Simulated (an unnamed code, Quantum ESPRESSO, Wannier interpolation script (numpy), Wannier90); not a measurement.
# Spin Hall response of 1T WTe2 monolayer, part 2 of 2

Wanted: a Wannier model of 1T WTe2 monolayer with spin–orbit coupling and its spin Hall conductivity.

unnamed code; PBE, plane waves, spinors with spin–orbit coupling; Wannier interpolation.

So far. Step 5 (Topological invariants): The Z₂ index is 0: no edge states are protected by time reversal. But these bands overlap the next ones in energy by 0.07 eV, so the system conducts: the index belongs to the lowest 46 bands, and no quantised response follows. Step 6 (Overlaps and projections): The run wrote the overlaps, projections and energies for the next step.

## Step 7: Berry-phase sums

Level of this step: Wannier interpolation of PBE plane-wave DFT on spinors with spin-orbit coupling, PAW potentials; rigid bands, intrinsic parts (Wannier interpolation script (numpy)).

Now the model is summed over the zone. Several meshes show the convergence; the finer ones use the symmetry of the state to skip equivalent points.

A script picks the subspace from the projections, lowers the spread by a short descent, and takes spin and orbital operators from the orthonormalised projections. Pairs of states closer than 0.02 eV are damped in the spin and orbital sums (the key broadening serves the optics alone). Meshes are rounded to multiples of the Wannier mesh, and the results are averaged over the point group, which imposes its zeros and equalities. The tops of the windows are set anew from the energies on the Wannier mesh. The cell holds 16.5 Å along the normal, vacuum included. Logs give S/cm of that cell; tables and results give the sheet's conductance, and components with a current or field along the normal have no meaning.

berry.in

```
seed = w
model = projections
fermi_energy = 3.54051
temperature = 100
threads = 4
electrons = 18
meshes = 55 55 1  115 115 1  170 170 1
reduce_mesh = true
outer_window = -10.36 13.01
frozen_window = -10.36 6.54
subspace_iterations = 15
spread_steps = 150
start = atomic
broadening = 0.1
bands_file = bands.tsv
path = 0 0 0  0.5 -0 0  0.33333333 0.33333333 0  0 0 0
check_window = 1.5
```

Started as:

```bash
> python berry.py berry.in
```

What it wrote:

```text
Wannier interpolation of Berry-phase quantities

 bands 78, functions 28, k-points 25 (5 5 1), neighbours 8
 states in the outer window: 44 to 48; frozen: 22 to 26
 subspace: Omega_I = 48.2212 A^2 after 15 iterations; least singular value of the projections 4.02e-01; spread descent 150 steps; share on the trial orbitals 0.9835
 total spread 57.9401 A^2
   n      centre (A)                     spread (A^2)
   1    0.0003    0.0000    8.2299     3.2320
   2   -0.0004   -0.0001    8.2307     3.2447
   3    0.0000   -0.0001    8.2301     2.3537
   4   -0.0001    0.0002    8.2299     2.3547
   5   -0.0004    0.0000    8.2300     1.9662
   6    0.0005    0.0001    8.2298     1.9662
[...]
sums are averaged over 24 operations of the point group (12 with time reversal)
 Fermi level of the model for 18 electrons at 100 K: 3.5490 eV (+9 meV from the typed one)

 bands on the path within 1.5 eV of the Fermi level: miss against the run's own, r.m.s. 42.5 meV, largest 175 meV (633 levels)
 model ready after 5 s

 anomalous Hall conductivity at the Fermi level (S/cm)
   mesh            T = 0: yz          zx          xy    |  T: yz          zx          xy       seconds   points summed
   55   55    1          0.0         0.0         0.0  |         0.0         0.0         0.0       1.4      3025
  115  115    1          0.0         0.0         0.0  |         0.0         0.0         0.0       0.7      1400
  170  170    1          0.0         0.0         0.0  |         0.0         0.0         0.0       1.3      2850
 mesh 55 55 1: spin Hall z:xy x:yz y:zx    -408.4      -9.9      24.9; orbital    -297.4     183.8    1174.3; Nernst   0.000   0.000   0.000
 mesh 115 115 1: spin Hall z:xy x:yz y:zx    -406.1     -10.2      27.1; orbital    -314.9     184.3    1195.6; Nernst   0.000   0.000   0.000
 mesh 170 170 1: spin Hall z:xy x:yz y:zx    -406.1     -10.3      27.0; orbital    -314.9     184.3    1195.3; Nernst   0.000   0.000   0.000
 largest part removed by the averaging on the shifted mesh 55 55 1 (noise of model and mesh): ahc 1, shc 7, ohc 11

 at the Fermi level, T = 100 K: states below 18.000, density of states 0.997 /eV a cell
[...]
plasma energies xx yy zz (eV):    0.853    0.853    0.000
[...]
spin Hall conductivity ((hbar/e) S/cm); rows current, columns field
   x       -63.0        0.0        0.0
             0.0       63.0      -10.3
             0.0      -27.0        0.0
   y         0.0       63.0       10.3
            63.0        0.0        0.0
            27.0        0.0        0.0
   z         0.0     -406.1        0.0
           406.1        0.0        0.0
             0.0        0.0        0.0
 orbital (atom-centred) Hall conductivity ((hbar/e) S/cm); rows current, columns field
   x       111.3        0.0        0.0
             0.0     -111.3      184.3
             0.0    -1195.3        0.0
   y         0.0     -111.3     -184.3
          -111.3        0.0        0.0
          1195.3        0.0        0.0
   z         0.0     -314.9        0.0
           314.9        0.0        0.0
             0.0        0.0        0.0
[...]
done after 8 s
```

Elapsed: 8.6 s, on 4 threads of Arm Neoverse V1, shared host; peak memory 0.15 GiB.

The model follows the run's bands within 1.5 eV of the Fermi energy to 42 meV r.m.s. and 175 meV at worst, inside the 50 and 400 meV that were set as limits.

Wannier model against the run's bands. The electronic bands at the labelled points (eV, zero at the Fermi level of the self-consistent run; # counts the bands kept):

| point | #11 | #12 | #13 | #14 | #15 | #16 | #17 | #18 |
| --- | --- | --- | --- | --- | --- | --- | --- | --- |
| Γ | -0.69 | -0.69 | -0.68 | -0.68 | 0.66 | 0.66 | 1.49 | 1.49 |
| 0.47 of the way | -1.50 | -1.50 | -1.26 | -1.26 | 0.34 | 0.35 | 1.17 | 1.18 |
| M | -2.03 | -2.02 | -0.94 | -0.94 | 0.82 | 0.82 | 1.18 | 1.18 |
| 0.53 of the way | -2.88 | -2.88 | -0.69 | -0.69 | 0.76 | 0.77 | 1.14 | 1.14 |
| K | -3.50 | -3.50 | 0.08 | 0.08 | 0.23 | 0.24 | 0.71 | 0.72 |
| 0.47 of the way | -2.08 | -2.08 | -0.70 | -0.70 | 0.05 | 0.05 | 1.10 | 1.10 |
| Γ | -0.69 | -0.69 | -0.68 | -0.68 | 0.66 | 0.66 | 1.49 | 1.49 |

The same for DFT:

```csv
point,#11,#12,#13,#14,#15,#16,#17,#18
Γ,-0.69,-0.69,-0.68,-0.68,0.66,0.66,1.49,1.49
M,-2.06,-2.06,-0.97,-0.97,0.90,0.90,1.35,1.35
K,-3.43,-3.43,0.06,0.06,0.20,0.20,0.64,0.64
Γ,-0.69,-0.69,-0.68,-0.68,0.66,0.66,1.49,1.49
```

On the meshes from coarse to fine the spin Hall component z:xy at 100 K reads -1.735, -1.725 and -1.725 (hbar/e) e²/h. The last step changes it by under 1 %, so at the Fermi energy the sum has settled for this model.

T = 100 K, mesh [170, 170, 1]. The spin Hall conductivity, z:xy by shift of the Fermi energy, zero at the neutral filling:

| shift of the Fermi energy (eV) | spin Hall conductivity, z:xy ((hbar/e) e²/h) |
| --- | --- |
| -1.50 | -1.20 |
| -1.35 | -1.46 |
| -1.20 | -0.765 |
| -1.05 | -0.475 |
| -0.95 | -0.365 |
| -0.80 | -0.402 |
| -0.65 | -0.55 |
| -0.50 | -0.727 |
| -0.35 | -1.04 |
| -0.20 | -1.52 |
| -0.05 | -1.78 |
| 0.00 | -1.73 |
| 0.05 | -1.37 |
| 0.20 | -0.633 |
| 0.35 | -0.645 |
| 0.50 | -1.55 |
| 0.65 | -1.03 |
| 0.80 | 0.239 |
| 0.95 | 1.21 |
| 1.05 | 1.26 |
| 1.20 | 0.24 |
| 1.35 | 0.139 |
| 1.50 | 0.009 |

## Step 8: By hand

The log gives -406.1 (ħ/e) × S/cm for a cell 16.46 Å high. A sheet's conductance is that value times the height: -406.1 S/cm × 16.46×10⁻⁸ cm = -6.684×10⁻⁵ S. One quantum is e²/h = 3.874×10⁻⁵ S, so the sheet carries -1.725 (ħ/e) × e²/h, whatever the vacuum.

## Step 9: What came out

- spin Hall conductivity z:xy (spin:current,field) at 100 K: -1.725 (hbar/e) e²/h
- Wannier functions: 28, miss along the path 42 meV r.m.s. near the Fermi energy
- direct gap above the lowest 46 bands: open
- Z₂ index of the sheet: 0

**Reading.** The spin Hall conductivity z:xy is -1.73 (hbar/e) e²/h. Within ±1.0 eV this spin Hall component is largest in size, about -1.8, with the Fermi energy shifted by -0.05 eV, and it changes sign in that range; away from zero shift the mesh wasn't checked. The Z₂ index is 0: no edge states are protected by time reversal. But these bands overlap the next ones in energy by 0.07 eV, so the system conducts: the index belongs to the lowest 46 bands, and no quantised response follows. Only the intrinsic part is computed; wherever there are carriers, scattering adds side-jump and skew parts of either sign.

[Logs and program files are shortened in this print: banners, set-up blocks, solver, clock and traceback lines can be left out without a mark of their own.]

[Logs are printed without paths, hosts, clocks, repeated set-up lines and the standing remarks that a program may print on its own settings, such as how far it seeks lower states.]

[Hosts, paths, dates, database ids (printed as entryN), source tags and the programs' standing remarks are cut or masked in the printed files.]

[Where a cell is said to come from a database of computed structures, the database is the Materials Project.]

[Lattice constants of own cells that a recipe calls measured were typed without a cited source.]

[This study's Quantum ESPRESSO runs used version 7.5.]
